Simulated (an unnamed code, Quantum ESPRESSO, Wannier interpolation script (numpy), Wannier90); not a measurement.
# Do two codes agree on the Hall response of 1T HfTe2 monolayer?, part 2 of 3

Aim: run one cell of 1T HfTe2 monolayer through two programs and see how far the Hall conductivities agree.

unnamed code, and Quantum ESPRESSO with Wannier90; PBE, plane waves, spinors with spin–orbit coupling; Wannier interpolation.

So far. Step 4 (The state with spin–orbit coupling, the unnamed code): The run, held to time reversal, converged; its Fermi energy lies at 1.49 eV on this program's zero. Step 5 (Topological invariants): The Z₂ index is 0: no edge states are protected by time reversal. But these bands overlap the next ones in energy by 0.67 eV, so the system conducts: the index belongs to the lowest 58 bands, and no quantised response follows.

## 7. Berry-phase sums

Level of this step: Wannier interpolation of PBE plane-wave DFT on spinors with spin-orbit coupling, PAW potentials; rigid bands, intrinsic parts (Wannier interpolation script (numpy)).

Now the model is summed over the zone. Several meshes show the convergence; the finer ones use the symmetry of the state to skip equivalent points.

A script picks the subspace from the projections, lowers the spread by a short descent, and takes spin and orbital operators from the orthonormalised projections. Pairs of states closer than 0.02 eV are damped in the spin and orbital sums (the key broadening serves the optics alone). Meshes are rounded to multiples of the Wannier mesh, and the results are averaged over the point group, which imposes its zeros and equalities. The tops of the windows are set anew from the energies on the Wannier mesh. The cell holds 16.6 Å along the normal, vacuum included. Logs give S/cm of that cell; tables and results give the sheet's conductance, and components with a current or field along the normal have no meaning.

File berry.in:

```
seed = w
model = projections
fermi_energy = 1.49149
temperature = 100
threads = 4
electrons = 12
meshes = 48 48 1  100 100 1  152 152 1
reduce_mesh = true
outer_window = -3.67 11.53
frozen_window = -3.67 4.49
subspace_iterations = 15
spread_steps = 150
start = atomic
broadening = 0.05
bands_file = bands.tsv
path = 0 0 0  0.5 0 0  0.33333333 0.33333333 -0  0 0 0
check_window = 1.5
```

On the command line:

```sh
python berry.py berry.in
```

Log:

```text
Wannier interpolation of Berry-phase quantities

 bands 94, functions 24, k-points 16 (4 4 1), neighbours 8
 states in the outer window: 42 to 46; frozen: 18 to 18
 subspace: Omega_I = 54.8805 A^2 after 15 iterations; least singular value of the projections 4.04e-01; spread descent 85 steps; share on the trial orbitals 0.9851
 total spread 59.1820 A^2
   n      centre (A)                     spread (A^2)
   1    0.0000    0.0000    8.3050     3.2196
   2    0.0000    0.0000    8.3050     3.2196
   3    0.0000    0.0000    8.3050     2.9076
   4    0.0000    0.0000    8.3050     2.9076
   5    0.0000    0.0000    8.3050     2.0826
   6    0.0000    0.0000    8.3050     2.0826
[...]
sums are averaged over 24 operations of the point group (12 with time reversal)
 Fermi level of the model for 12 electrons at 100 K: 1.5477 eV (+56 meV from the typed one)

 bands on the path within 1.5 eV of the Fermi level: miss against the run's own, r.m.s. 17.9 meV, largest 107 meV (454 levels)
 model ready after 1 s

 anomalous Hall conductivity at the Fermi level (S/cm)
   mesh            T = 0: yz          zx          xy    |  T: yz          zx          xy       seconds   points summed
   48   48    1          0.0         0.0         0.0  |         0.0         0.0         0.0       0.6      2304
  100  100    1          0.0         0.0         0.0  |         0.0         0.0         0.0       0.3      1040
  152  152    1          0.0         0.0         0.0  |         0.0         0.0         0.0       0.6      2240
 mesh 48 48 1: spin Hall z:xy x:yz y:zx       7.3      -3.7      -0.3; orbital    -112.3     117.4    -403.1; Nernst   0.000   0.000   0.000
 mesh 100 100 1: spin Hall z:xy x:yz y:zx      10.3      -3.7      -0.3; orbital    -110.2     117.8    -400.9; Nernst   0.000   0.000   0.000
 mesh 152 152 1: spin Hall z:xy x:yz y:zx       9.2      -3.7      -0.3; orbital    -111.8     117.7    -401.9; Nernst   0.000   0.000   0.000
 largest part removed by the averaging on the shifted mesh 48 48 1 (noise of model and mesh): ahc 0, shc 1, ohc 5

 at the Fermi level, T = 100 K: states below 12.000, density of states 1.111 /eV a cell
[...]
plasma energies xx yy zz (eV):    1.594    1.594    0.000
[...]
spin Hall conductivity ((hbar/e) S/cm); rows current, columns field
   x        24.2        0.0        0.0
             0.0      -24.2       -3.7
             0.0        0.3        0.0
   y         0.0      -24.2        3.7
           -24.2        0.0        0.0
            -0.3        0.0        0.0
   z         0.0        9.2        0.0
            -9.2        0.0        0.0
             0.0        0.0        0.0
 orbital (atom-centred) Hall conductivity ((hbar/e) S/cm); rows current, columns field
   x      -243.4        0.0        0.0
             0.0      243.4      117.7
             0.0      401.9        0.0
   y         0.0      243.4     -117.7
           243.4        0.0        0.0
          -401.9        0.0        0.0
   z         0.0     -111.8        0.0
           111.8        0.0        0.0
             0.0        0.0        0.0
[...]
done after 3 s
```

The job ended after 3.1 s (4 threads of Arm Neoverse V2, shared host; peak memory 0.15 GiB).

Counting electrons on the dense mesh moves the Fermi energy by +56 meV from the typed one; the mesh and smearing of the self-consistent run and the miss of the model all enter. All sums of the script use the moved value.

The model follows the run's bands within 1.5 eV of the Fermi energy to 18 meV r.m.s. and 107 meV at worst, inside the 50 and 400 meV that were set as limits.

On the meshes from coarse to fine the spin Hall component z:xy at 100 K reads 0.031, 0.044 and 0.039 (hbar/e) e²/h. The value is small, and the last step changes it by about 0.005.

T = 100 K, mesh [152, 152, 1]. Table of spin Hall conductivity, z:xy by shift of the Fermi energy, zero at the neutral filling:

```
shift of the Fermi energy (eV)  spin Hall conductivity, z:xy ((hbar/e) e²/h)
                         -1.50                                         0.242
                         -1.40                                         0.306
                         -1.35                                         0.314
                         -1.25                                         0.322
                         -1.20                                         0.323
                         -1.10                                         0.317
                         -1.00                                         0.362
                         -0.95                                         0.384
                         -0.85                                         0.424
                         -0.75                                          0.45
                         -0.70                                         0.456
                         -0.60                                         0.453
                         -0.55                                         0.442
                         -0.45                                         0.415
                         -0.35                                         0.379
                         -0.30                                         0.352
                         -0.20                                         0.284
                         -0.10                                         0.187
                         -0.05                                         0.121
                          0.00                                         0.039
                          0.05                                        -0.027
                          0.10                                        -0.085
                          0.20                                        -0.181
                          0.30                                        -0.247
                          0.35                                        -0.266
                          0.45                                         -0.28
                          0.55                                        -0.241
                          0.60                                        -0.162
                          0.70                                        -0.129
                          0.75                                        -0.223
                          0.85                                        -0.463
                          0.95                                        -0.424
                          1.00                                        -0.372
                          1.10                                        -0.329
                          1.20                                        -0.332
                          1.25                                        -0.316
                          1.35                                        -0.254
                          1.40                                         -0.22
                          1.50                                        -0.048
```

## 8. SCF on spinors, Quantum ESPRESSO

The second program starts from the same cell.

File scf.in:

```
&control
  calculation = 'scf', prefix = 'w', outdir = './tmp', pseudo_dir = './pseudo'
/
&system
  ibrav = 0, nat = 3, ntyp = 2
  ecutwfc = 68
  occupations = 'smearing', smearing = 'fd', degauss = 0.003675
  nbnd = 59
  noncolin = .true., lspinorb = .true.
/
&electrons
  conv_thr = 1e-09, mixing_beta = 0.4, mixing_mode = 'plain', electron_maxstep = 100
/
CELL_PARAMETERS angstrom
 3.97312449 -0.00000000 0.00000000
 -1.98656225 3.44082674 -0.00000000
 0.00000000 -0.00000000 16.61000000
ATOMIC_SPECIES
 Hf 1.0 Hf.upf
 Te 1.0 Te.upf
ATOMIC_POSITIONS crystal
 Hf 0.00000000 -0.00000000 0.50000000
 Te 0.33333333 0.66666667 0.60673931
 Te 0.66666667 0.33333333 0.39326069
K_POINTS automatic
 6 6 1 0 0 0
```

On the command line:

```sh
OMP_NUM_THREADS=1 mpirun -n 4 pw.x -nk 4 -in scf.in > scf.out
```

Log:

```text
[excerpt: banner, timings and solver notes left out]
Program PWSCF v.7.5 starts
     bravais-lattice index     =            0
     lattice parameter (alat)  =       7.5081  a.u.
     unit-cell volume          =    1532.3614 (a.u.)^3
     number of atoms/cell      =            3
     number of atomic types    =            2
     number of electrons       =        44.00
     number of Kohn-Sham states=           59
[...]
Called by electrons:
     Called by c_bands:
     Called by *egterg:
     Called by h_psi:
     General routines
     Parallel routines
=------------------------------------------------------------------------------=
   JOB DONE.
=------------------------------------------------------------------------------=
=------------------------------------------------------------------------------=
   JOB DONE.
=------------------------------------------------------------------------------=
[key lines of the parts left out:]
!    total energy              =    -532.49314124 Ry
the Fermi energy is     1.2318 ev
convergence has been achieved in  11 iterations
```

This step gave:

```yaml
fermi_energy: 1.232 eV
```

The run, held to time reversal, converged; its Fermi energy lies at 1.23 eV on this program's zero.

## 9. Non-self-consistent run

This interface needs every point of a uniform mesh, without symmetry, and many empty states for the outer window.

File nscf.in:

```
&control
  calculation = 'nscf', prefix = 'w', outdir = './tmp', pseudo_dir = './pseudo', verbosity = 'low'
/
&system
  ibrav = 0, nat = 3, ntyp = 2
  ecutwfc = 68
  occupations = 'smearing', smearing = 'fd', degauss = 0.003675
  nbnd = 122
  noncolin = .true., lspinorb = .true.
  nosym = .true., noinv = .true.
/
&electrons
  conv_thr = 1e-09, mixing_beta = 0.4, mixing_mode = 'plain', electron_maxstep = 100, diago_full_acc = .true.
/
CELL_PARAMETERS angstrom
 3.97312449 -0.00000000 0.00000000
 -1.98656225 3.44082674 -0.00000000
 0.00000000 -0.00000000 16.61000000
ATOMIC_SPECIES
 Hf 1.0 Hf.upf
 Te 1.0 Te.upf
ATOMIC_POSITIONS crystal
 Hf 0.00000000 -0.00000000 0.50000000
 Te 0.33333333 0.66666667 0.60673931
 Te 0.66666667 0.33333333 0.39326069
K_POINTS crystal
16
 0.0000000000 0.0000000000 0.0000000000 0.06250000
 0.0000000000 0.2500000000 0.0000000000 0.06250000
 0.0000000000 0.5000000000 0.0000000000 0.06250000
 ... (the rest of the uniform mesh)
```

On the command line:

```sh
OMP_NUM_THREADS=1 mpirun -n 4 pw.x -nk 4 -in nscf.in > nscf.out
```

Log:

```text
[excerpt: banner, timings and solver notes left out]
[banner, memory and clock lines left out]
     bravais-lattice index     =            0
     lattice parameter (alat)  =       7.5081  a.u.
     unit-cell volume          =    1532.3614 (a.u.)^3
     number of atoms/cell      =            3
     number of atomic types    =            2
     number of electrons       =        44.00
     number of Kohn-Sham states=          122
     kinetic-energy cutoff     =      68.0000  Ry
     charge density cutoff     =     272.0000  Ry
[...]
12.6449  12.6449  13.3379  13.3379  14.4957  14.4957  15.0015  15.0015
    15.1195  15.1195  15.3716  15.3716  15.3988  15.3988  16.1018  16.1018
    16.2026  16.2026  16.3306  16.3306  16.9680  16.9680  17.4536  17.4536
    17.7168  17.7168  17.8829  17.8829  18.0327  18.0327  18.5190  18.5190
    19.2947  19.2947
     the Fermi energy is     1.2430 ev
     (compare with:     1.2318 eV, computed in scf)
     XML data file, pseudopotentials, collected wavefunctions
```

## 10. Overlaps, projections and spin matrices

Overlaps between neighbouring points give spreads and the position operator; the spin matrices serve the spin current.

File pw2wan.in:

```
&inputpp
  outdir = './tmp', prefix = 'w', seedname = 'w'
  write_mmn = .true., write_amn = .true., write_spn = .true., spn_formatted = .true.
/
```

On the command line:

```sh
OMP_NUM_THREADS=1 mpirun -n 4 pw2wannier90.x -in pw2wan.in > pw2wannier90.out
```

Log:

```text
[excerpt: banner, timings and solver notes left out]
[banner, memory and clock lines left out]
     Reading nscf_save data
     ./tmp/w.save/
     IMPORTANT: XC functional enforced from input :
     Exchange-correlation= PBE
                           (   1   4   3   4   0   0   0)
     Any further DFT definition will be discarded
     Please, verify this is what you really want
     Reading collected, re-writing distributed wavefunctions
      Spin CASE ( non-collinear )
  Wannier mode is: standalone
  -----------------
  *** Reading nnkp
  -----------------
[...]
0.000000   -0.000000    2.090294  2  1  1    1.000000
[... cut ...]
  *** Compute  A projections
  Number of local k points =       16
  AMN calculated
  ---------------
  *** Compute  M
  ---------------
  Number of local k points =       16
  MMN calculated
  ------------------
  *** Compute  Spin
  ------------------
  Number of local k points =       16
  SPIN calculated
  *** Orbital terms are not computed
  *** SHC terms are not computed
  ----------------
  *** Write bands
  ----------------
  *** Plot info is not printed
  *** Parity info is not printed
  ------------
  *** Stop pp
  ------------
     Internal routines:
     Internal routines:
```

## 11. Wannier90

The subspace is chosen for smoothness across the zone with the frozen states kept; with no localisation steps the functions are the projections of the trial orbitals on that subspace.

File w.win:

```
num_wann = 28
num_bands = 94
exclude_bands = 1-28
dis_win_max = 18.11
dis_froz_max = 4.23
dis_num_iter = 100
dis_conv_tol = 1e-7
dis_mix_ratio = 0.8
num_iter = 0
conv_tol = 1e-6
conv_window = 4
num_print_cycles = 50
guiding_centres = true
spinors = true
spn_formatted = true
write_u_matrices = true
begin projections
f=0.000000,-0.000000,0.500000:s;d
f=0.333333,0.666667,0.606739:s;p
f=0.666667,0.333333,0.393261:s;p
end projections
begin unit_cell_cart
ang
 3.97312449 -0.00000000 0.00000000
 -1.98656225 3.44082674 -0.00000000
 0.00000000 -0.00000000 16.61000000
end unit_cell_cart
begin atoms_frac
Hf 0.00000000 -0.00000000 0.50000000
Te 0.33333333 0.66666667 0.60673931
Te 0.66666667 0.33333333 0.39326069
end atoms_frac
mp_grid = 4 4 1
begin kpoints
 0.0000000000 0.0000000000 0.0000000000
 0.0000000000 0.2500000000 0.0000000000
 0.0000000000 0.5000000000 0.0000000000
 ... (the rest of the uniform mesh)
end kpoints
```

On the command line:

```sh
OMP_NUM_THREADS=1 mpirun -n 4 wannier90.x w > wannier90.out
```

Log:

```text
[excerpt: banners, tables of k-points and intermediate centres left out]
                                    SYSTEM
                                    ------
                              Lattice Vectors (Ang)
                    a_1     3.973124  -0.000000   0.000000
                    a_2    -1.986562   3.440827  -0.000000
                    a_3     0.000000  -0.000000  16.610000
                   Unit Cell Volume:     227.07254  (Ang^3)
                        Reciprocal-Space Vectors (Ang^-1)
                    b_1     1.581422   0.913034   0.000000
[...]
 All done: wannier90 exiting
```

This step gave:

```
gauge-invariant spread : 44.35 Å²
diagonal spread        : 0.08219 Å²
off-diagonal spread    : 14.10 Å²
total spread           : 58.53 Å²
```

Interpolated by postw90 (geninterp) along a path through the zone, the model misses the run's bands near the Fermi energy by 22 meV r.m.s. (94 meV at most).

(Continued in part 3 of 3.)

[Logs and program files are shortened in this print: banners, set-up blocks, solver, clock and traceback lines can be left out without a mark of their own.]

[Logs are printed without paths, hosts, clocks, repeated set-up lines and the standing remarks that a program may print on its own settings, such as how far it seeks lower states.]

[Hosts, paths, dates, database ids (printed as entryN), source tags and the programs' standing remarks are cut or masked in the printed files.]

[Where a cell is said to come from a database of computed structures, the database is the Materials Project.]

[Lattice constants of own cells that a recipe calls measured were typed without a cited source.]
